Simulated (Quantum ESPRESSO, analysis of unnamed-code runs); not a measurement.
## BAs (F-43m):Li_B (−2), modes by finite differences (Quantum ESPRESSO)

Aim: the highest vibrational modes at Li_B in BAs (F-43m), charge −2, from forces under small displacements. Model: a cell of 64 host atoms with 1 B taken out and 1 Li put in.

Main program and level: Quantum ESPRESSO 7.5; Quantum ESPRESSO plane-wave DFT, PBE, GBRV 1.5 PBE potentials; relaxation and finite-displacement force constants of a defect supercell.

## Step 1: Starting point

The cell holds 64 atoms: 31 B, 32 As and 1 Li. Its edges and angles: a = 9.639 Å, b = 9.639 Å, c = 9.639 Å, α = 90.0°, β = 90.0°, γ = 90.0°. It derives from BAs. Nearest the centre at fractional (0.500, 0.500, 0.500): Li57 at 0.04 Å, As8 at 2.08 Å, As53 at 2.09 Å, As31 at 2.10 Å, As46 at 2.11 Å, B59 at 3.38 Å, B42 at 3.39 Å, B27 at 3.39 Å. The cell carries charge −2.

The host's cell was relaxed beforehand at this level; the supercell's shortest repeat is 9.6 Å, and it is sampled at the zone centre.

## Step 2: Relaxation

Harmonic modes want a structure without forces; the start is slightly displaced and has no symmetry.

File pw.in:

```
&CONTROL
  calculation = 'relax'
  prefix = 'pwscf'
  outdir = './tmp'
  pseudo_dir = './pseudo'
  tprnfor = .true.
  disk_io = 'low'
  nstep = 90
  forc_conv_thr = 0.00047
  etot_conv_thr = 0.0001
/
&SYSTEM
  ibrav = 0
  nat = 64
  ntyp = 3
  ecutwfc = 45
  ecutrho = 360
  nbnd = 137
  occupations = 'smearing'
  smearing = 'fd'
  degauss = 0.00073499
  tot_charge = -2
  nosym = .true.
/
&ELECTRONS
  conv_thr = 6d-08
  electron_maxstep = 100
  mixing_beta = 0.5
/
&IONS
  ion_dynamics = 'bfgs'
/
ATOMIC_SPECIES
B     10.8100 b_pbe_v1.4.uspp.F.UPF
As    74.9216 as_pbe_v1.uspp.F.UPF
Li     6.9400 li_pbe_v1.4.uspp.F.UPF
CELL_PARAMETERS angstrom
   9.6390034039    0.0000000000    0.0000000000
   0.0000000000    0.0000000000   -9.6390034039
   0.0000000000    9.6390034039    0.0000000000
ATOMIC_POSITIONS crystal
B     -0.0012479476    0.0003864948   -0.0020609376
B      0.0006542874    0.2498292774    0.2517678900
B      0.2491399827   -0.0011651813    0.2487787425
B      0.2525440126    0.2519192783    0.0004244766
As     0.1235087693    0.1246842789    0.3774899137
As     0.1223044908    0.3768101861    0.1248697539
As     0.3740207160    0.1261100422    0.1242405763
As     0.3758611551    0.3759172596    0.3749018270
B      0.0006374692    0.0025568360    0.5012914021
B     -0.0003995176    0.2502694603    0.7484737831
B      0.2479934356    0.0000589569    0.7500321979
B      0.2495263964    0.2506165425    0.4983692404
As     0.1233016985    0.1246501935    0.8728910547
As     0.1232736546    0.3738848624    0.6268211884
As     0.3718910427    0.1267144666    0.6254234808
As     0.3750514429    0.3780943497    0.8750678991
B     -0.0003632469    0.4985029564   -0.0003980547
B     -0.0018385409    0.7517101967    0.2511485242
B      0.2494844526    0.4977455170    0.2486920746
B      0.2508842404    0.7490010642    0.0037842074
As     0.1263149587    0.6259439952    0.3763082518
As     0.1248910233    0.8756171034    0.1271014447
As     0.3752938056    0.6240519510    0.1249669725
As     0.3744321372    0.8746228115    0.3747628979
B      0.0001603223    0.4986060026    0.4986539489
B     -0.0020206672    0.7519957848    0.7481308510
B      0.2515047805    0.5015111049    0.7494388294
B      0.2482321491    0.7516415193    0.5006553548
As     0.1230204205    0.6268622896    0.8759554822
As     0.1244982290    0.8756930209    0.6249894778
As     0.3749158202    0.6258043790    0.6270833692
As     0.3730402946    0.8753186524    0.8721416977
B      0.4994518256    0.0007224470    0.0004125285
B      0.4992551536    0.2508088385    0.2488775047
B      0.7502493412   -0.0001563053    0.2494081037
B      0.7529585847    0.2524526755    0.0007455929
As     0.6276976797    0.1264650062    0.3755412547
As     0.6264115292    0.3759573892    0.1250274753
As     0.8740141477    0.1249251183    0.1234540438
As     0.8766632685    0.3743451230    0.3744941612
B      0.5029188381   -0.0004007504    0.4981098814
B      0.4995231298    0.2515964003    0.7483516095
B      0.7499762136    0.0008272481    0.7506751685
B      0.7500846413    0.2495384981    0.5011238848
As     0.6263518050    0.1242405766    0.8757180135
As     0.6278425668    0.3747985199    0.6259697660
As     0.8761047986    0.1255255286    0.6235696804
As     0.8762343924    0.3725904744    0.8759816161
B      0.5000162979    0.4969697382   -0.0022756416
B      0.5017007352    0.7478589742    0.2483524167
B      0.7500504245    0.5006541453    0.2471772049
B      0.7492080553    0.7512325995    0.0024756421
As     0.6246053264    0.6255897489    0.3745693111
As     0.6235775385    0.8733243009    0.1253409381
As     0.8759710200    0.6267893174    0.1235566468
As     0.8751851440    0.8759806496    0.3739004359
Li     0.4973860971    0.4985735779    0.5030353111
B      0.4984844273    0.7479108518    0.7514133364
B      0.7462814309    0.5006037552    0.7491457445
B      0.7510087990    0.7503585921    0.4998109782
As     0.6249091638    0.6216386870    0.8778841037
As     0.6241832769    0.8708099094    0.6235586000
As     0.8734753435    0.6249430727    0.6241076847
As     0.8757520169    0.8743915701    0.8766013619
K_POINTS gamma
```

The run is started by

```bash
> OMP_NUM_THREADS=1 mpirun -n 4 pw.x -in pw.in > pw.out
```

The log of the run:

```text
[shortened: banners, details of potentials and solvers, and blank lines are left out]
     gamma-point specific algorithms are used
     bravais-lattice index     =            0
     lattice parameter (alat)  =      18.2151  a.u.
     unit-cell volume          =    6043.5623 (a.u.)^3
     number of atoms/cell      =           64
     number of atomic types    =            3
     number of electrons       =       258.00
     number of Kohn-Sham states=          137
     kinetic-energy cutoff     =      45.0000  Ry
     charge density cutoff     =     360.0000  Ry
     scf convergence threshold =      6.0E-08
     mixing beta               =       0.5000
     number of iterations used =            8  plain     mixing
     energy convergence thresh.=      1.0E-04
     force convergence thresh. =      4.7E-04
     Exchange-correlation=  SLA  PW   PBX  PBC
                           (   1   4   3   4   0   0   0)
     nstep                     =           90
     crystal axes: (cart. coord. in units of alat)
               a(1) = (   1.000000   0.000000   0.000000 )
               a(2) = (   0.000000   0.000000  -1.000000 )
               a(3) = (   0.000000   1.000000   0.000000 )
     PseudoPot. # 1 for B  read from file:
     b_pbe_v1.4.uspp.F.UPF
     Pseudo is Ultrasoft + core correction, Zval =  3.0
     PseudoPot. # 2 for As read from file:
     as_pbe_v1.uspp.F.UPF
     Pseudo is Ultrasoft + core correction, Zval =  5.0
[...]
PseudoPot. # 3 for Li read from file:
     li_pbe_v1.4.uspp.F.UPF
     Pseudo is Ultrasoft, Zval =  3.0
     atomic species   valence    mass     pseudopotential
     B                 3.00    10.81000     B ( 1.00)
     As                5.00    74.92160     As( 1.00)
     Li                3.00     6.94000     Li( 1.00)
     No symmetry found
     site n.     atom                  positions (alat units)
         1        B      tau(   1) = (  -0.0012479  -0.0020609  -0.0003865  )
         2        B      tau(   2) = (   0.0006543   0.2517679  -0.2498293  )
         3        B      tau(   3) = (   0.2491400   0.2487787   0.0011652  )
         4        B      tau(   4) = (   0.2525440   0.0004245  -0.2519193  )
[...]
number of k points=     1  Fermi-Dirac smearing, width (Ry)=  0.0007
                       cart. coord. in units 2pi/alat
        k(    1) = (   0.0000000   0.0000000   0.0000000), wk =   2.0000000
     Dense  grid:   348254 G-vectors     FFT dimensions: ( 120, 120, 120)
     Smooth grid:   123017 G-vectors     FFT dimensions: (  80,  80,  80)
     starting charge     255.5326, renormalised to     258.0000
     Self-consistent Calculation
     iteration #  1     ecut=    45.00 Ry     beta= 0.50
     total energy              =   -1498.31149145 Ry
     estimated scf accuracy    <       5.22980138 Ry
     iteration #  2     ecut=    45.00 Ry     beta= 0.50
     total energy              =   -1498.60971516 Ry
     estimated scf accuracy    <       2.84735520 Ry
     iteration #  3     ecut=    45.00 Ry     beta= 0.50
     total energy              =   -1499.44495774 Ry
     estimated scf accuracy    <       0.95134154 Ry
[...]
[... 78 further cycles ...]
[...]
estimated scf accuracy    <       0.00000018 Ry
     iteration #  4     ecut=    45.00 Ry     beta= 0.50
     total energy              =   -1499.57957209 Ry
     estimated scf accuracy    <       0.00000003 Ry
     iteration #  5     ecut=    45.00 Ry     beta= 0.50
     total energy              =   -1499.57957210 Ry
     estimated scf accuracy    <          5.5E-09 Ry
     iteration #  6     ecut=    45.00 Ry     beta= 0.50
     End of self-consistent calculation
          k = 0.0000 0.0000 0.0000 ( 15516 PWs)   bands (ev):
   -35.5483  -6.9340  -5.7000  -5.6995  -5.6241  -5.6241  -5.6237  -5.4166
    -4.5752  -4.5744  -4.5290  -4.5287  -4.5286  -4.5017  -4.5013  -4.5012
    -4.4477  -4.4470  -4.4468  -4.3580  -4.0380  -4.0368  -4.0360  -3.2222
    -2.9372  -2.9370  -2.9368  -2.7763  -2.7761  -2.7759  -2.3842  -2.3825
[...]
9.9345
     the Fermi energy is     9.3207 ev
!    total energy              =   -1499.57957210 Ry
     estimated scf accuracy    <          4.1E-10 Ry
     smearing contrib. (-TS)   =      -0.00000000 Ry
     internal energy E=F+TS    =   -1499.57957210 Ry
     The total energy is F=E-TS. E is the sum of the following terms:
     one-electron contribution =     196.31909073 Ry
     hartree contribution      =      45.14290011 Ry
     xc contribution           =   -1109.21366092 Ry
     ewald contribution        =    -631.82790202 Ry
     convergence has been achieved in   6 iterations
     Forces acting on atoms (cartesian axes, Ry/au):
     atom    1 type  1   force =    -0.00017427    0.00004315   -0.00019499
     atom    2 type  1   force =     0.00005861    0.00024673   -0.00018615
     atom    3 type  1   force =    -0.00008973   -0.00012211    0.00014338
     atom    4 type  1   force =     0.00016427    0.00043370    0.00019139
[...]
Total force =     0.002764     Total SCF correction =     0.000031
     Energy error            =      1.6E-05 Ry
     Gradient error          =      5.2E-04 Ry/Bohr
     number of scf cycles    =  11
     number of bfgs steps    =  10
     energy             old  =   -1499.5795561899 Ry
     energy             new  =   -1499.5795720966 Ry
     CASE: energy            _new < energy            _old
     new trust radius        =       0.0024410522 bohr
     new conv_thr            =       0.0000000006 Ry
ATOMIC_POSITIONS (crystal)
B               -0.0001166762        0.0000958297       -0.0000937503
B               -0.0003166564        0.2503329942        0.2501692968
B                0.2501881894       -0.0000174831        0.2503087012
B                0.2501238925        0.2504928301       -0.0003339256
[...]
Self-consistent Calculation
     iteration #  1     ecut=    45.00 Ry     beta= 0.50
     total energy              =   -1499.57958308 Ry
     estimated scf accuracy    <       0.00000369 Ry
     iteration #  2     ecut=    45.00 Ry     beta= 0.50
     total energy              =   -1499.57958357 Ry
     estimated scf accuracy    <       0.00000069 Ry
     iteration #  3     ecut=    45.00 Ry     beta= 0.50
     total energy              =   -1499.57958371 Ry
     estimated scf accuracy    <       0.00000016 Ry
     iteration #  4     ecut=    45.00 Ry     beta= 0.50
     total energy              =   -1499.57958374 Ry
     estimated scf accuracy    <       0.00000003 Ry
     iteration #  5     ecut=    45.00 Ry     beta= 0.50
     total energy              =   -1499.57958375 Ry
     estimated scf accuracy    <          5.1E-09 Ry
     iteration #  6     ecut=    45.00 Ry     beta= 0.50
     End of self-consistent calculation
          k = 0.0000 0.0000 0.0000 ( 15516 PWs)   bands (ev):
   -35.5490  -6.9340  -5.6997  -5.6987  -5.6240  -5.6239  -5.6235  -5.4177
    -4.5749  -4.5737  -4.5284  -4.5283  -4.5278  -4.5014  -4.5012  -4.5011
    -4.4480  -4.4476  -4.4472  -4.3586  -4.0377  -4.0368  -4.0363  -3.2234
    -2.9372  -2.9371  -2.9369  -2.7759  -2.7758  -2.7753  -2.3848  -2.3834
[...]
9.9347
     the Fermi energy is     9.3209 ev
!    total energy              =   -1499.57958375 Ry
     estimated scf accuracy    <          6.0E-10 Ry
     smearing contrib. (-TS)   =      -0.00000000 Ry
     internal energy E=F+TS    =   -1499.57958375 Ry
     The total energy is F=E-TS. E is the sum of the following terms:
     one-electron contribution =     196.31897712 Ry
     hartree contribution      =      45.14300071 Ry
     xc contribution           =   -1109.21390780 Ry
     ewald contribution        =    -631.82765377 Ry
     convergence has been achieved in   6 iterations
     Forces acting on atoms (cartesian axes, Ry/au):
     atom    1 type  1   force =    -0.00016309   -0.00003014   -0.00003924
     atom    2 type  1   force =     0.00001839    0.00024894   -0.00038287
     atom    3 type  1   force =     0.00005258   -0.00008572    0.00016191
     atom    4 type  1   force =     0.00026014    0.00038804   -0.00000240
[...]
Total force =     0.002183     Total SCF correction =     0.000043
     Energy error            =      1.2E-05 Ry
     Gradient error          =      4.5E-04 Ry/Bohr
     bfgs converged in  12 scf cycles and  11 bfgs steps
     (criteria: energy <  1.0E-04 Ry, force <  4.7E-04 Ry/Bohr)
     End of BFGS Geometry Optimization
     Final energy             =   -1499.5795837478 Ry
Begin final coordinates
ATOMIC_POSITIONS (crystal)
B               -0.0001166762        0.0000958297       -0.0000937503
B               -0.0003166564        0.2503329942        0.2501692968
B                0.2501881894       -0.0000174831        0.2503087012
B                0.2501238925        0.2504928301       -0.0003339256
[...]
End final coordinates
   JOB DONE.
```

Wall time 5.2 min (4 MPI ranks of Arm Neoverse V2, shared host); peak memory 2 GiB.

Step by step:

| step | energy less that of the first step (eV) |
| --- | --- |
| 0 | 0.0000 |
| 1 | -0.4328 |
| 2 | -0.6640 |
| 3 | -0.7336 |
| 4 | -0.7558 |
| 5 | -0.7690 |
| 6 | -0.7713 |
| 7 | -0.7725 |
| 8 | -0.7730 |
| 9 | -0.7733 |
| 10 | -0.7736 |
| 11 | -0.7737 |

The atoms that moved most (Å):

| atom | dx | dy | dz | length |
| --- | --- | --- | --- | --- |
| As8 | -0.081 | -0.072 | 0.079 | 0.134 |
| As53 | 0.073 | -0.067 | -0.065 | 0.118 |
| As31 | -0.076 | 0.054 | -0.068 | 0.116 |
| As46 | 0.044 | 0.063 | 0.070 | 0.104 |
| B59 | 0.058 | 0.032 | 0.035 | 0.075 |
| B42 | 0.033 | 0.039 | 0.039 | 0.064 |
| B27 | -0.041 | 0.030 | -0.017 | 0.053 |
| As32 | 0.027 | 0.043 | -0.014 | 0.053 |

From the first step to the last the energy fell by 0.774 eV, and the largest move was 0.13 Å (As8).

## Step 3: Displaced atoms

Forces at +u and −u give one row of force constants by a central difference; the threshold is tighter, since small differences of forces are read.

5 atoms, the light atom and those nearest to it (As8, As31, As46, As53 and Li57) are moved by ±0.015 Å along x, y and z, one at a time: 30 runs. The first:

File pw.in:

```
&CONTROL
  calculation = 'scf'
  prefix = 'pwscf'
  outdir = './tmp'
  pseudo_dir = './pseudo'
  tprnfor = .true.
  disk_io = 'low'
/
&SYSTEM
  ibrav = 0
  nat = 64
  ntyp = 3
  ecutwfc = 45
  ecutrho = 360
  nbnd = 137
  occupations = 'smearing'
  smearing = 'fd'
  degauss = 0.00073499
  tot_charge = -2
  nosym = .true.
/
&ELECTRONS
  conv_thr = 1d-09
  electron_maxstep = 100
  mixing_beta = 0.5
  startingpot = 'file'
  startingwfc = 'file'
/
ATOMIC_SPECIES
B     10.8100 b_pbe_v1.4.uspp.F.UPF
As    74.9216 as_pbe_v1.uspp.F.UPF
Li     6.9400 li_pbe_v1.4.uspp.F.UPF
CELL_PARAMETERS angstrom
   9.6390034039    0.0000000000    0.0000000000
   0.0000000000    0.0000000000   -9.6390034039
   0.0000000000    9.6390034039    0.0000000000
ATOMIC_POSITIONS crystal
B     -0.0001166762    0.0000958297   -0.0000937503
B     -0.0003166564    0.2503329942    0.2501692968
[... 5 atom lines left out ...]
As     0.3689624971    0.3676874059    0.3674538539
[... 22 atom lines left out ...]
As     0.3670689966    0.6329098154    0.6327116194
[... 14 atom lines left out ...]
As     0.6323766059    0.3674955942    0.6324990544
[... 6 atom lines left out ...]
As     0.6321650009    0.6322873690    0.3676420690
[... 3 atom lines left out ...]
Li     0.4995183440    0.5001272392    0.5005318621
[... 2 atom lines left out ...]
B      0.7521911283    0.7524342026    0.4968033003
[... 3 atom lines left out ...]
As     0.8743704132    0.8747610288    0.8745781570
K_POINTS gamma
```

The log of the run:

```text
[shortened: banners, details of potentials and solvers, and blank lines are left out]
[banner, memory and clock lines left out]
     gamma-point specific algorithms are used
     bravais-lattice index     =            0
     lattice parameter (alat)  =      18.2151  a.u.
     unit-cell volume          =    6043.5623 (a.u.)^3
     number of atoms/cell      =           64
     number of atomic types    =            3
     number of electrons       =       258.00
     number of Kohn-Sham states=          137
     kinetic-energy cutoff     =      45.0000  Ry
     charge density cutoff     =     360.0000  Ry
     scf convergence threshold =      1.0E-09
     mixing beta               =       0.5000
     number of iterations used =            8  plain     mixing
     Exchange-correlation=  SLA  PW   PBX  PBC
                           (   1   4   3   4   0   0   0)
     crystal axes: (cart. coord. in units of alat)
               a(1) = (   1.000000   0.000000   0.000000 )
[...]
The initial density is read from file :
     ./tmp/pwscf.save/charge-density
     Self-consistent Calculation
     iteration #  1     ecut=    45.00 Ry     beta= 0.50
     total energy              =   -1499.57724508 Ry
     estimated scf accuracy    <       0.00602228 Ry
     iteration #  2     ecut=    45.00 Ry     beta= 0.50
[...]
total energy              =   -1499.57944991 Ry
     estimated scf accuracy    <          2.3E-09 Ry
     iteration # 11     ecut=    45.00 Ry     beta= 0.50
[...]
k = 0.0000 0.0000 0.0000 ( 15516 PWs)   bands (ev):
   -35.5478  -6.9337  -5.6998  -5.6988  -5.6244  -5.6234  -5.6218  -5.4174
[...]
the Fermi energy is     9.3235 ev
!    total energy              =   -1499.57944991 Ry
     estimated scf accuracy    <          4.9E-10 Ry
[...]
convergence has been achieved in  11 iterations
     Forces acting on atoms (cartesian axes, Ry/au):
     atom    1 type  1   force =    -0.00017959   -0.00000815   -0.00006134
[...]
Total force =     0.011401     Total SCF correction =     0.000045
```

It took 31 s on 4 MPI ranks; peak memory 1.8 GiB.

Force on Li57 when it is itself moved (eV/Å):

| move | Fx | Fy | Fz |
| --- | --- | --- | --- |
| −x | 0.1450 | -0.0112 | 0.0004 |
| +x | -0.1389 | -0.0112 | -0.0014 |
| −y | 0.0031 | 0.1308 | -0.0009 |
| +y | 0.0031 | -0.1531 | -0.0001 |
| −z | 0.0040 | -0.0116 | 0.1415 |
| +z | 0.0022 | -0.0108 | -0.1424 |

The 30 runs took 16 min together.

## Step 4: The modes

The force constants among the moved atoms are symmetrised, corrected on the diagonal by the sum over all atoms, weighted by the masses and diagonalised.

Frequencies (cm⁻¹): 150, 150, 151, 221, 249, 249, 249, 253, 253, 256, 256, 256, 627, 629, 631.

The highest, neighbours within 1.3 cm⁻¹ together:

| mode (cm⁻¹) | modes | mostly on | share |
| --- | --- | --- | --- |
| 631 | 1 | Li57 | 0.93 |
| 629 | 1 | Li57 | 0.93 |
| 627 | 1 | Li57 | 0.93 |
| 256 | 3 | 4 As atoms | 1.00 |
| 253 | 2 | 4 As atoms | 1.00 |
| 249 | 3 | 4 As atoms | 1.00 |
| 221 | 1 | 4 As atoms | 1.00 |

With one mass changed (modes that lie mostly on that atom and can be followed):

| atom | new mass (u) | mode (cm⁻¹) | with the new mass (cm⁻¹) | old over new |
| --- | --- | --- | --- | --- |
| Li57 | 6.015 | 631 | 675 | 0.935 |
| Li57 | 6.015 | 629 | 673 | 0.935 |
| Li57 | 6.015 | 627 | 671 | 0.935 |

## Step 5: Results

```yaml
atoms_displaced: 5
highest_modes: 631, 629, 627, 256 (3 modes) cm⁻¹
highest_mode_lies_on: Li57, share 0.93
```

In words: The highest mode lies at 631 cm⁻¹, with a share of 0.93 on Li57. In the relaxed cell the nearest neighbours of Li57 are As31 at 2.21 Å, As46 at 2.21 Å and As8 at 2.21 Å. A mass of 6.02 u on Li57 moves the 631 cm⁻¹ mode to 675 cm⁻¹, a ratio of 0.935 against 0.931 for the atom alone on a fixed wall. The host's spectrum isn't part of this session; modes inside it are discrete here only because the other atoms are held. The runs told in this session's steps took 21 min of wall time together, on 4 MPI ranks. Limits: harmonic modes at zero temperature, one cell at the zone centre, and PBE's own bond lengths, which move frequencies by a few per cent; hydrogen in a bridge or a short hydrogen bond is strongly anharmonic, and modes on the outer displaced atoms depend on the cut.

[Logs are printed without paths, hosts, clocks, repeated set-up lines and the standing remarks that a program may print on its own settings, such as how far it seeks lower states.]

[Hosts, paths, dates, database ids (printed as entryN), source tags and the programs' standing remarks are cut or masked in the printed files.]
